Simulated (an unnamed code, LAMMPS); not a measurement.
# Amorphous cis-polybutadiene (as short chains C26H42) at 500 K (204 atoms) in motion, part 2 of 3

Wanted: a short trajectory of amorphous cis-polybutadiene (as short chains C26H42) at 500 K (204 atoms) with its pair distributions.

unnamed code; Kohn-Sham DFT, PBE+D3(BJ), PAW (set soft_2), plane waves.

The cell: 78 C and 126 H. The network of contacts between molecules at the start is that of the classical potential that made the cell. The density was typed from a rule of thumb and may lie off the real one at this temperature. Sampling is at Γ alone, for a cell whose shortest periodic width is 13 Å.

So far. Step 3 (Single point at the start): Neighbours are counted within 1.34 Å (H-C), 1.85 Å (C-C).

## Step 4: Dynamics at 500 K

A Langevin thermostat couples each atom to a heat bath, at the price of damped dynamics. The time step is 0.5 fs, short enough for the stretching of bonds to hydrogen.

Contents of input.yaml:

```yaml
crystal:
  lattice:
    - [12.96832, 0.0, 0.0]
    - [0.0, 12.96832, 0.0]
    - [0.0, 0.0, 12.96832]
  atoms:
    [... the 204 atom lines of step 3 ...]
kpoints:
  mp_grid: { grid: [1, 1, 1] }
hamiltonian:
  xc: pbe
  dispersion: d3bj
scf:
  occupations: { method: fixed }
output:
  forces: true
md:
  timestep: 0.5
  n_steps: 180
  ensemble: nvt_langevin
  temperature: 500
  initial_velocities: maxwell_boltzmann
  seed: 4985
```

Started as:

```bash
$ dft run input.yaml --threads 4 --pin off --max-ram 8192MiB --backend cpu --events-out ev --progress --plain --runs-dir out
```

Numbers of over 12 decimals in the logs are rounded to 6 here.

Log:

```text
Warning: md: disabling space-group detection — thermal motion breaks the input geometry's symmetry, so no spatial operation reduces the k-mesh or symmetrises the density; time reversal is kept, so that k and −k are solved as one point where they differ and the mesh holds both, and exact exchange and, on two spinor components, a DFT+U term hold to it where the run has them: [...]
[...]
Crystal: 204 atoms, lattice volume = 2180.977 Å³
Basis set: ecut = 420 eV, 42691 PW (Γ), exchange–correlation on 180×180×180 points (8 copies of the dense FFT grid, shifted against one another)
Bands: 423, of which v1, the nominal top of the filled ones, is band 219 counted from 1 (218 counted from 0)
Symmetry: 1 space group operations
k-points: 1
[...]
SCF iter   1: F=—  HF=-21585.565159 eV  |F-HF|=—  |Δ(HF+E_count)|=         —  Δρ=4.60e-3  dr2=5.70e-1  ethr=1.77e-3  ⟨swp⟩=5.0  Hψ=1320  notcnv=0  defer=200
[...]
SCF iter  10: F=-21585.536938 eV  HF=-21585.536939 eV  |F-HF|=4.69e-8  |Δ(HF+E_count)|=   1.70e-7  Δρ=1.27e-6  dr2=5.18e-8  ethr=2.28e-11  ⟨swp⟩=4.0  Hψ=882  notcnv=0
SCF 1 converged in 10 iterations: F = -21585.536938 eV  dr2 = 5.18e-8
[...]
md step     0: t =     0.00 fs  T =   497.5 K  F+E_penalty+E_count = -21585.53693849 eV  E_kin = 13.119890 eV  (10 SCF iters)
[... from here on, the SCF cycles and remarks between the steps are left out ...]
md step     1: t =     0.50 fs  T =   493.6 K  F+E_penalty+E_count = -21585.34522542 eV  E_kin = 13.015001 eV  (9 SCF iters)
md step     2: t =     1.00 fs  T =   495.6 K  F+E_penalty+E_count = -21585.23876333 eV  E_kin = 13.067649 eV  (9 SCF iters)
md step     3: t =     1.50 fs  T =   488.7 K  F+E_penalty+E_count = -21585.23132702 eV  E_kin = 12.886930 eV  (9 SCF iters)
md step     4: t =     2.00 fs  T =   491.3 K  F+E_penalty+E_count = -21585.30128461 eV  E_kin = 12.954078 eV  (9 SCF iters)
md step     5: t =     2.50 fs  T =   489.8 K  F+E_penalty+E_count = -21585.40385219 eV  E_kin = 12.916614 eV  (6 SCF iters)
md step     6: t =     3.00 fs  T =   497.0 K  F+E_penalty+E_count = -21585.50117062 eV  E_kin = 13.105633 eV  (6 SCF iters)
md step     7: t =     3.50 fs  T =   500.0 K  F+E_penalty+E_count = -21585.55598234 eV  E_kin = 13.184382 eV  (6 SCF iters)
md step     8: t =     4.00 fs  T =   499.6 K  F+E_penalty+E_count = -21585.54796905 eV  E_kin = 13.173901 eV  (6 SCF iters)
md step     9: t =     4.50 fs  T =   496.5 K  F+E_penalty+E_count = -21585.48328522 eV  E_kin = 13.093343 eV  (6 SCF iters)
md step    10: t =     5.00 fs  T =   495.7 K  F+E_penalty+E_count = -21585.41104905 eV  E_kin = 13.071945 eV  (8 SCF iters)
md step    11: t =     5.50 fs  T =   490.0 K  F+E_penalty+E_count = -21585.37445392 eV  E_kin = 12.922136 eV  (6 SCF iters)
md step    12: t =     6.00 fs  T =   488.2 K  F+E_penalty+E_count = -21585.40976963 eV  E_kin = 12.874362 eV  (6 SCF iters)
md step    13: t =     6.50 fs  T =   495.4 K  F+E_penalty+E_count = -21585.52695475 eV  E_kin = 13.061936 eV  (6 SCF iters)
md step    14: t =     7.00 fs  T =   495.7 K  F+E_penalty+E_count = -21585.71757143 eV  E_kin = 13.071915 eV  (6 SCF iters)
md step    15: t =     7.50 fs  T =   503.0 K  F+E_penalty+E_count = -21585.97434735 eV  E_kin = 13.263297 eV  (6 SCF iters)
md step    16: t =     8.00 fs  T =   512.9 K  F+E_penalty+E_count = -21586.26263745 eV  E_kin = 13.524243 eV  (6 SCF iters)
md step    17: t =     8.50 fs  T =   524.5 K  F+E_penalty+E_count = -21586.53903284 eV  E_kin = 13.830320 eV  (6 SCF iters)
md step    18: t =     9.00 fs  T =   535.6 K  F+E_penalty+E_count = -21586.74511900 eV  E_kin = 14.122578 eV  (6 SCF iters)
md step    19: t =     9.50 fs  T =   540.8 K  F+E_penalty+E_count = -21586.80941214 eV  E_kin = 14.260108 eV  (6 SCF iters)
md step    20: t =    10.00 fs  T =   531.5 K  F+E_penalty+E_count = -21586.68799761 eV  E_kin = 14.016138 eV  (9 SCF iters)
md step    21: t =    10.50 fs  T =   522.6 K  F+E_penalty+E_count = -21586.40210419 eV  E_kin = 13.780872 eV  (6 SCF iters)
md step    22: t =    11.00 fs  T =   506.6 K  F+E_penalty+E_count = -21586.03773415 eV  E_kin = 13.359113 eV  (6 SCF iters)
md step    23: t =    11.50 fs  T =   495.9 K  F+E_penalty+E_count = -21585.68973212 eV  E_kin = 13.075231 eV  (6 SCF iters)
[...]
md step   173: t =    86.50 fs  T =   435.2 K  F+E_penalty+E_count = -21583.86728363 eV  E_kin = 11.475456 eV  (6 SCF iters)
md step   174: t =    87.00 fs  T =   449.7 K  F+E_penalty+E_count = -21584.22506023 eV  E_kin = 11.858348 eV  (6 SCF iters)
md step   175: t =    87.50 fs  T =   471.4 K  F+E_penalty+E_count = -21584.71240613 eV  E_kin = 12.429396 eV  (6 SCF iters)
md step   176: t =    88.00 fs  T =   498.7 K  F+E_penalty+E_count = -21585.25302204 eV  E_kin = 13.151032 eV  (6 SCF iters)
md step   177: t =    88.50 fs  T =   514.9 K  F+E_penalty+E_count = -21585.73272873 eV  E_kin = 13.578667 eV  (6 SCF iters)
md step   178: t =    89.00 fs  T =   530.4 K  F+E_penalty+E_count = -21586.05317997 eV  E_kin = 13.986226 eV  (6 SCF iters)
md step   179: t =    89.50 fs  T =   536.2 K  F+E_penalty+E_count = -21586.18907550 eV  E_kin = 14.139389 eV  (6 SCF iters)
md step   180: t =    90.00 fs  T =   535.8 K  F+E_penalty+E_count = -21586.17871271 eV  E_kin = 14.128842 eV  (9 SCF iters)
SCF converged after 9 iterations
Free energy (F): -21586.178713 eV
[...]
Internal energy: -21586.178713 eV  (E = F + TS)
E sigma→0 (E₀):  -21586.178713 eV
Fermi energy:    -1.207640 eV
[...]
--- Forces (eV/Å), atoms counted from 1 ---
  atom   1  C      1.85216729    -1.34405663    -0.75136967
  atom   2  C     -1.32227725     1.14250949     1.27855497
  atom   3  C     -0.23431557     3.13686577    -1.71902595
  atom   4  C      0.71635921     0.88259183     0.48899138
  atom   5  C      0.63756317     1.66156877     0.52793324
  atom   6  C      0.85099398    -1.58967419     0.30906471
  atom   7  C      1.55952143     1.70801912     0.06673492
  atom   8  C     -1.07717287    -1.44573402     0.87885665
  atom   9  C      1.42151041    -2.65879853    -0.10906491
  atom  10  C     -2.76547985     1.64657910    -1.34803954
  atom  11  C      0.64690927     1.27154804     0.26802208
  atom  12  C      2.91853953     3.89701525    -1.37002118
  atom  13  C      2.82027542    -1.81612151    -1.33274095
  atom  14  C      0.41369254     4.43891590    -0.65429002
[...]
atom 203  H      0.49021620     0.90343740     0.08074293
  atom 204  H      0.52764874     0.08093248    -0.66106411
  max |Σ_I F_I| component: 4.62e-5 eV/Å
--- MD trajectory: 180 steps, t = 0.0 → 90.0 fs ---
  final state: T = 535.8 K   F+E_penalty+E_count = -21586.17871271 eV   E_kin = 14.128842 eV
```

Elapsed: 33 min, on 4 threads of Arm Neoverse V2, shared host; peak memory 2.4 GiB.

The program notes that it switched symmetry off.

The trajectory, sampled:

```tsv
time (fs)	T (K)	potential (meV/atom)
0.0	498	0.0
6.0	488	0.6
12.0	476	0.3
18.0	468	0.3
24.0	455	1.8
30.0	495	-1.3
36.0	471	1.4
42.0	546	-8.8
48.0	506	-3.4
54.0	495	-1.6
60.0	509	-2.1
66.0	530	-2.6
72.0	522	-0.3
78.0	537	-4.6
84.0	444	7.2
90.0	536	-3.1
```

Mean square displacement from the first frame to the last: C 0.15 Å², H 0.42 Å².

The mean square displacement by time lag:

```tsv
time lag (fs)	C (Å²)	H (Å²)
0.5	2.6e-5	3.0e-4
2.0	4.1e-4	0.00464
4.0	0.00157	0.0162
6.0	0.00330	0.0302
9.5	0.00722	0.0529
11.5	0.00972	0.0658
13.0	0.0117	0.0757
15.0	0.0142	0.0875
17.0	0.0167	0.0953
19.0	0.0192	0.0985
20.5	0.0211	0.0995
24.5	0.0264	0.109
26.0	0.0285	0.116
28.0	0.0314	0.127
30.0	0.0345	0.137
32.0	0.0376	0.147
33.5	0.0400	0.156
35.5	0.0434	0.169
39.0	0.0496	0.192
41.0	0.0533	0.201
43.0	0.0570	0.208
45.0	0.0608	0.216
```

The drift taken off is the plain mean over atoms, not the centre of mass, so with hydrogen in the cell the heavy atoms' values at short lags are too large.

Over the second half of 90 fs the temperature averages 492 K with swings of 27 K r.m.s. From first frame to last H has the largest mean square displacement, 0.42 Å² at the end; the farthest move is 1.32 Å. The run spans 0.09 ps, too short for its means to be equilibrium values.

## Step 5: Local order late in the run

The g(r) is a mean over the second half; what follows it is taken at the last frame.

Bonds before and after, by the cutoffs listed below:

```tsv
pair	bonds before	bonds after	mean before (Å)	mean after (Å)	spread before (Å)	spread after (Å)
H-C	126	126	1.088	1.095	0.036	0.038
C-C	75	75	1.459	1.482	0.077	0.091
```

Density 0.81 g/cm³, 10.69 Å³ an atom.

Mean of 14 frames. Pair distribution functions g(r), in bins of 0.2 Å:

```tsv
r (Å)	total	H-H	H-C	C-C
1.00	2.17	0.00	4.59	0.00
1.20	2.19	0.00	4.56	0.26
1.40	0.73	0.01	0.00	5.00
1.60	0.82	0.41	0.00	4.58
1.80	0.58	1.52	0.00	0.00
2.00	0.73	0.40	1.22	0.00
2.20	1.73	0.80	3.02	0.00
2.40	0.83	1.46	0.34	0.74
2.60	1.10	1.23	0.61	2.38
2.80	0.86	0.93	1.06	0.07
3.00	0.94	1.31	0.87	0.22
3.20	0.86	1.04	0.87	0.35
3.40	0.83	0.74	1.00	0.51
3.60	0.84	0.82	0.88	0.72
3.80	0.95	1.04	0.87	0.95
4.00	0.99	1.12	0.97	0.71
4.20	1.02	1.06	1.01	0.96
4.40	0.99	0.99	1.00	0.96
4.60	1.00	0.92	1.03	1.10
4.80	1.01	0.95	1.04	1.12
5.00	1.02	0.98	1.02	1.19
5.20	1.01	0.94	1.03	1.12
5.40	1.04	1.06	0.99	1.10
5.60	1.04	1.04	1.02	1.06
5.80	1.02	1.00	0.99	1.16
6.00	1.04	1.04	1.01	1.12
6.20	1.02	1.00	1.02	1.11
6.40	1.00	0.99	0.99	1.04
```

Bonds by pair of elements; cutoffs follow the first minimum of g(r), held within bounds set by covalent radii, and pairs that aren't listed don't count as bonded:

```tsv
pair A-B	cutoff (Å)	bonds	mean length (Å)	spread (Å)	shortest (Å)	B about A	A about B
H-C	1.34	126	1.09	0.038	1.01	1	1.61
C-C	1.85	75	1.48	0.091	1.29	1.92	1.92
```

How many atoms have how many bonded neighbours:

```tsv
element	mean	1	3	4
C	3.54	0	36	42
H	1	126	0	0
```

Bond angles (no mean is given where the spread exceeds 20°):

```tsv
angle	count	mean (°)	spread (°)
C-C-H	234	112	5.8
C-C-C	72	120	8.9
H-C-H	54	106	5.4
```

Bond length by coordination (bonds to H left out):

```tsv
element	coordination	atoms	mean bond length (Å)
C	3	36	1.42
C	4	42	1.54
```

Counting bonds as in the table, 54 % of C atoms have 4 and all H atoms have 1 bonded neighbour. The C-C-H angle averages 112° with a spread of 6°.

(Part 2 of 3 ends here.)

[Logs are printed without paths, hosts, clocks, repeated set-up lines and the standing remarks that a program may print on its own settings, such as how far it seeks lower states.]

[Hosts, paths, dates, database ids (printed as entryN), source tags and the programs' standing remarks are cut or masked in the printed files.]
